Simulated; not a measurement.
**Quasiparticle gap of Si2WN4 (MoSi2N4 type monolayer)**

How far does one-shot GW move the PBEsol gap of Si2WN4 (MoSi2N4 type monolayer)?

Main program and level: unnamed code; PBEsol, then G0W0 on it, plane waves, PAW.

Most raw output is cut from this account.

## Step 1: The starting structure

The cell holds 7 atoms: 1 W, 4 N and 2 Si. Its edges and angles: a = 2.910 Å, b = 2.910 Å, c = 41.200 Å, α = 90.0°, β = 90.0°, γ = 120.0°. It derives from N4Si2W1. Vacuum lies along c.

Structure file:

```xyz
7
Lattice="2.9100 0.0000 0.0000 -1.4550 2.5201 0.0000 0.0000 0.0000 41.2000" Properties=species:S:1:pos:R:3
W     0.0000    0.0000   20.6000
N     0.0000    1.6801   21.8500
N     0.0000    1.6801   19.3500
Si    0.0000    1.6801   23.6000
Si    0.0000    1.6801   17.6000
N     1.4550    0.8400   24.1000
N     1.4550    0.8400   17.1000
```

The start is a generated structure, not a measured one. At the settings of the band run the largest force is still 0.08 eV/Å. Spin-orbit coupling is left out unless a step names it. The Coulomb interaction is cut off across the vacuum.

## Step 2: Relaxation

Gaps follow bond lengths, so the structure is brought to rest first.

This step: DFT, PBEsol-D3(BJ), plane waves, PAW; PAW set soft_1.

The input, input.yaml:

```yaml
crystal:
  lattice:
    - [2.91, 0.0, 0.0]
    - [-1.455, 2.520133925, 0.0]
    - [0.0, 0.0, 41.2]
  atoms:
    - { symbol: W, position: [0.0, 0.0, 0.5] }
    - { symbol: "N", position: [0.3333333333, 0.6666666667, 0.5303398058] }
    - { symbol: "N", position: [0.3333333333, 0.6666666667, 0.4696601942] }
    - { symbol: Si, position: [0.3333333333, 0.6666666667, 0.572815534] }
    - { symbol: Si, position: [0.3333333333, 0.6666666667, 0.427184466] }
    - { symbol: "N", position: [0.6666666667, 0.3333333333, 0.5849514563] }
    - { symbol: "N", position: [0.6666666667, 0.3333333333, 0.4150485437] }
  periodic: [true, true, false]
kpoints:
  mp_grid: { grid: [9, 9, 1] }
hamiltonian:
  xc: pbesol
  dispersion: d3bj
  pseudopotentials: { kind: paw, paw: { folder: soft_1 }, xc_functional: pbe }
scf:
  occupations: { method: fermi_dirac, width: 0.02 }
relax:
  f_tol: 0.01
  max_steps: 100
  cell: {}
output:
  write_density: true
  write_potential: true
  elf: true
  volumetric_format: npy
```

On the command line:

```sh
$ dft run input.yaml --threads 2 --pin off --max-ram 92160MiB --backend cuda --events-out ev --progress --plain --runs-dir out --devices 1 --max-vram 13GiB
```

Elapsed: 27 s, on 1 × NVIDIA H100 80GB HBM3 (shared by 6 runs) with 2 threads of AMD EPYC 7R13 (Zen 3), shared host; peak memory 0.99 GiB.

Relaxation path:

```tsv
step	energy less that of the first step (eV)	largest force component (eV/Å)	volume (Å³)
1	0.0000	0.3060	302.14
2	-0.0378	0.2833	298.05
3	-0.0427	0.0422	296.34
4	-0.0429	0.0259	296.66
5	-0.0429	0.0166	296.67
6	-0.0429	0.0003	296.68
7*	-0.0407	0.0002	296.68
8	-0.0408	0.0001	296.63
9*	-0.0408	0.0001	296.63
```

Relaxation steps marked * repeat the geometry before them on a plane-wave basis chosen anew for their cell, so energy and pressure can jump there.

The run keeps the 12 symmetry operations that it works with, so distortions that break them were not tested.

```tsv
cell as run	before	after	change
a (Å)	2.910	2.883	-0.9 %
b (Å)	2.910	2.883	-0.9 %
```

The atoms that moved most (Å, along periodic axes as changes of fractional coordinates times the final cell, across vacuum about the mean position):

```tsv
atom	dx	dy	dz	length
Si4	0.000	0.000	-0.022	0.022
Si5	0.000	0.000	0.022	0.022
N6	0.000	0.000	-0.015	0.015
N7	0.000	0.000	0.015	0.015
N2	0.000	0.000	-0.007	0.007
N3	0.000	0.000	0.007	0.007
```

## Step 3: The PBEsol band structure

The cheap functional maps the bands first; the places of the edges decide which points the dearer methods must see.

This step: DFT, PBEsol, plane waves, PAW; PAW set soft_1.

The cell differs from the one that the last finished run ended in (c 41.200 → 37.100 Å).

The input, input.yaml:

```yaml
crystal:
  lattice:
    - [2.8833109625, 0.0, 0.0]
    - [-1.4416554812, 2.4970205405, 0.0]
    - [0.0, 0.0, 37.1]
  atoms:
    - { symbol: W, position: [0.0, 0.0, 0.5] }
    - { symbol: "N", position: [0.3333333333, 0.6666666667, 0.5334937754] }
    - { symbol: "N", position: [0.3333333333, 0.6666666667, 0.4665062246] }
    - { symbol: Si, position: [0.3333333333, 0.6666666667, 0.5802640851] }
    - { symbol: Si, position: [0.3333333333, 0.6666666667, 0.4197359149] }
    - { symbol: "N", position: [0.6666666667, 0.3333333333, 0.5939483431] }
    - { symbol: "N", position: [0.6666666667, 0.3333333333, 0.4060516569] }
  periodic: [true, true, false]
kpoints:
  mp_grid: { grid: [9, 9, 1] }
  band_path:
    path:
      - [0, 0, 0]
      - [0.5, 0, 0]
      - [0.3333333333333, 0.3333333333333, 0]
      - [0, 0, 0]
    npoints: 10
hamiltonian:
  xc: pbesol
  pseudopotentials: { kind: paw, paw: { folder: soft_1 }, xc_functional: pbe }
scf:
  occupations: { method: fermi_dirac, width: 0.02 }
  n_extra_bands: 6
output:
  eigenvalues: true
  forces: true
  stress: true
  write_density: true
  write_potential: true
  elf: true
  volumetric_format: npy
```

Elapsed: 9.7 s, on 1 × NVIDIA H100 80GB HBM3 (shared by 6 runs) with 2 threads; peak memory 0.99 GiB.

Numbers from this step:

```yaml
filled_bands: 21
gap: 2.092 eV
valence_top_at: Γ
conduction_bottom_at: K
least_direct_gap: 2.438 eV
cell_height: 37.1 Å
thickness_between_outer_atoms: 6.971 Å
ionisation_potential_top_face: 5.180 eV
electron_affinity_top_face: 3.088 eV
```

The gap is indirect, with the least direct gap 0.35 eV higher.

Electronic bands along the path, in eV, zero at the top of the highest nominally filled band:

```tsv
point	band 18	band 19	band 20	band 21	band 22	band 23	band 24	band 25
Γ	-2.87	-2.87	-2.70	0.00	2.96	2.96	3.63	3.63
halfway	-3.63	-3.33	-2.62	-1.29	2.99	3.13	3.61	4.74
M	-3.12	-2.38	-2.26	-1.33	2.15	2.68	4.17	4.22
halfway	-3.68	-2.81	-2.41	-0.86	3.07	3.54	3.90	4.76
K	-3.52	-2.87	-2.57	-0.35	2.09	4.79	4.96	5.21
halfway	-3.29	-3.06	-2.67	-1.45	2.98	3.53	3.98	5.07
Γ	-2.87	-2.87	-2.70	0.00	2.96	2.96	3.63	3.63
```

ELF in the ca plane at fractional y = 0.667, with atoms of N and Si within 0.2 Å of it. It is the smooth field of the valence electrons, not physical close to the nuclei.

Values, 5 rows by 16 columns, each cell a mean:
```
0.00 0.00 0.00 0.00 0.00 0.01 0.20 0.63 0.60 0.12 0.15 0.38 0.15 0.12 0.60 0.63
0.00 0.00 0.00 0.00 0.00 0.01 0.13 0.57 0.60 0.32 0.44 0.25 0.44 0.32 0.60 0.57
0.00 0.00 0.00 0.00 0.00 0.00 0.03 0.27 0.28 0.73 0.63 0.29 0.63 0.73 0.28 0.27
0.00 0.00 0.00 0.00 0.00 0.00 0.02 0.19 0.26 0.77 0.50 0.32 0.50 0.77 0.26 0.19
0.00 0.00 0.00 0.00 0.00 0.00 0.08 0.49 0.52 0.48 0.62 0.22 0.62 0.48 0.52 0.49
```
Columns run along c (16.0 Å, from fractional 0.20 to 0.63 of the cell), rows up along a (2.9 Å). Atoms in or near the plane, at fractional coordinates: N at (0.53, 0.33), N at (0.47, 0.33), Si at (0.58, 0.33), Si at (0.42, 0.33).

Electrostatic potential energy in the ca plane at fractional y = 0.667, with atoms of N and Si within 0.2 Å of it. With pseudopotentials it is smooth inside the atoms' cores, unlike the true potential.

Values in eV, 5 rows by 16 columns, each cell a mean:
```
  0   0   0   0  -2  -8  -6  -4 -24 -19  -3  -7  -7  -1   0   0
  0   0   0   0  -2 -13 -11  -6 -18 -14  -5 -13 -11  -1   0   0
  0   0   0   0  -5 -32 -29 -34 -15 -20 -29 -32 -28  -3   0   0
  0   0   0   0  -5 -30 -29 -41 -17 -24 -35 -30 -29  -3   0   0
  0   0   0   0  -3 -21 -17 -12 -14 -14 -11 -22 -16  -2   0   0
```
Columns run along c (16.0 Å, from fractional 0.27 to 0.70 of the cell; values clipped at the 3rd and 97th percentile), rows up along a (2.9 Å). Atoms in or near the plane, at fractional coordinates: N at (0.53, 0.33), N at (0.47, 0.33), Si at (0.58, 0.33), Si at (0.42, 0.33).

## Step 4: One-shot GW

G0W0 replaces the xc potential by the self-energy, built once from these orbitals. Only a window of levels is corrected, while the sums run over the empty bands that the input names. This step takes PAW set soft_1 files.

This step: G0W0 on PBEsol, plane waves, PAW; PAW set soft_1.

input.yaml, the sections that differ from step 3:

```yaml
kpoints:
  mp_grid: { grid: [9, 9, 1] }
scf:
  occupations: { method: fixed }
  convergence: { dr2_threshold: 1.0e-10 }
gw:
  n_empty_bands: 317
  ecut_chi: 65.0
  qp_bands: [v2, c2]
  qp_kpoints: band_edges
  screening: { model: contour_deformation }
# crystal, hamiltonian: as in step 3
# output: removed
```

It took 53 s on 1 × NVIDIA H100 80GB HBM3 (shared by 6 runs) with 2 threads; peak memory 1.7 GiB; 82 s of CPU time.

This step gave:

```
bands summed                                 : 338
plane waves in the screening matrix          : 283
q-points in the mesh                         : 81
G0W0 gap on the mesh                         : 3.048 eV
k of the valence top                         : 0, 0, 0
k of the conduction bottom                   : 0.3333, 0.3333, 0
starting gap on the mesh                     : 2.092 eV
Z at the valence top                         : 0.7808
Z at the conduction bottom                   : 0.7826
least direct G0W0 gap on the computed points : 3.361 eV
```

The gap on the mesh goes from 2.09 eV to 3.05 eV, a correction of +0.96 eV. Between the two edge states, bare exchange in place of the xc potential would open the gap by 5.22 eV, and correlation takes back 4.27 eV.

Limits: finite bands, cutoff and mesh; coarse mesh for a sheet; no spin-orbit coupling. v1 is the top filled band, c1 the lowest empty one. The levels before and after the correction (eV, zero at the valence-band top of each column):

```tsv
	conduction bottom	valence top
Kohn-Sham	2.09	0.00
G0W0	3.05	0.00
```

```tsv
	level	occupation	energy (eV)
Kohn-Sham	Γ v2	2	-2.700
Kohn-Sham	Γ v1	2	0.000
Kohn-Sham	Γ c1-c2	0	2.961
Kohn-Sham	(0.333 0.333 0) v2	2	-2.572
Kohn-Sham	(0.333 0.333 0) v1	2	-0.346
Kohn-Sham	(0.333 0.333 0) c1	0	2.092
Kohn-Sham	(0.333 0.333 0) c2	0	4.792
G0W0	Γ v2	2	-3.185
G0W0	Γ v1	2	0.000
G0W0	Γ c1-c2	0	4.057
G0W0	(0.333 0.333 0) v2	2	-3.222
G0W0	(0.333 0.333 0) v1	2	-0.313
G0W0	(0.333 0.333 0) c1	0	3.048
G0W0	(0.333 0.333 0) c2	0	5.849
```

The parts of the quasiparticle energy at the two band edges (eV; QP = start + Σx + Σc − Vxc):

```tsv
run	edge	start	Σx	Σc	Vxc	Z	QP
G0W0	valence top	-5.18	-20.63	1.08	-19.59	0.78	-5.13
G0W0	conduction bottom	-3.09	-16.72	-3.19	-20.91	0.78	-2.09
```

## Step 5: What spin-orbit coupling does to the gap

The many-body steps leave out spin-orbit coupling, so its effect is taken from a two-component run, with twice the bands.

This step: DFT, PBEsol with spin-orbit coupling, plane waves, PAW; PAW set soft_1.

input.yaml, as its differences from that of step 4:

```diff
@@ -16,13 +16,17 @@
   mp_grid: { grid: [9, 9, 1] }
+  band_path:
+    path: [[0.0, 0.0, 0.0], [0.5, 0.0, 0.0], [0.3333333333, 0.3333333333, 0.0]]
+    npoints: 1
 hamiltonian:
   xc: pbesol
-  pseudopotentials: { kind: paw, paw: { folder: soft_1 }, xc_functional: pbe }
+  pseudopotentials: { kind: paw_fr, paw: { folder: soft_1 }, xc_functional: pbe }
 scf:
   occupations: { method: fixed }
-  convergence: { dr2_threshold: 1.0e-10 }
-gw:
-  n_empty_bands: 317
-  ecut_chi: 65.0
-  qp_bands: [v2, c2]
-  qp_kpoints: band_edges
-  screening: { model: contour_deformation }
+  n_extra_bands: 12
+magnetization:
+  noncollinear: true
+  spin_orbit: true
+output:
+  eigenvalues: true
+  forces: true
+  stress: true
```

The job ended after 10 s (1 × NVIDIA H100 80GB HBM3 (shared by 6 runs) with 2 threads; peak memory 1 GiB; 11 s of CPU time).

Numbers from this step:

```
gap                             : 2.078 eV
valence top at                  : Γ
conduction bottom at            : K
least direct gap                : 2.218 eV
cell height                     : 37.1 Å
thickness between outer atoms   : 6.971 Å
ionisation potential (top face) : 5.179 eV
electron affinity (top face)    : 3.101 eV
```

The gap stands −0.01 eV against PBEsol.

With spin-orbit coupling the PBEsol gap goes from 2.092 eV to 2.078 eV, a change of −0.014 eV, read at the same corners and edge points and on the mesh. Added to the G0W0 gap, 3.048 eV, it gives 3.034 eV.

## Step 6: Results

| Item | Value |
| --- | --- |
| PBEsol gap | 2.09 eV, indirect |
| G0W0 gap on the mesh | 3.05 eV, from k = Γ to k = (0.333, 0.333, 0.000) |
| with the spin-orbit change | 3.03 eV |
| GW settings | 9×9×1 mesh, 317 empty bands, screening to 65 eV, PAW set soft_1 files |
| known limits | not at the basis limit; coarse mesh for a sheet |

In words: G0W0 changes the gap by +0.96 eV, from 2.09 eV to 3.05 eV on the mesh: the valence edge shifts by +0.05 eV and the conduction edge by +1.00 eV on the run's own scale; in a sheet such absolute shifts are far from their band limit. Z is 0.78 and 0.78 at the edges, as usual for well-defined quasiparticles. The GW step took 53 s, about 5.4 times the 9.7 s of the PBEsol step. The run is at finite bands, cutoff and mesh; with a second rung (152 bands and 36 eV gave 3.12 eV, 338 bands and 65 eV 3.05 eV), a line in one over the bands estimates the limit at 2.99 eV on this mesh. The mesh in the plane is coarse for a sheet; gap and any exciton binding can still move on denser ones.

[Paths, hosts, dates, memory and timing lines, banners, echoed tables and standing remarks are left out of the program output.]

[Logs are printed without paths, hosts, clocks, repeated set-up lines and the standing remarks that a program may print on its own settings, such as how far it seeks lower states.]

[Runs of the session that timed out or met a known fault of the program may be left out.]

[Cells called generated may have been cut or substituted from an entry of the Crystallography Open Database or the Materials Project.]

[Hosts, paths, dates, database ids (printed as entryN), source tags and the programs' standing remarks are cut or masked in the printed files.]
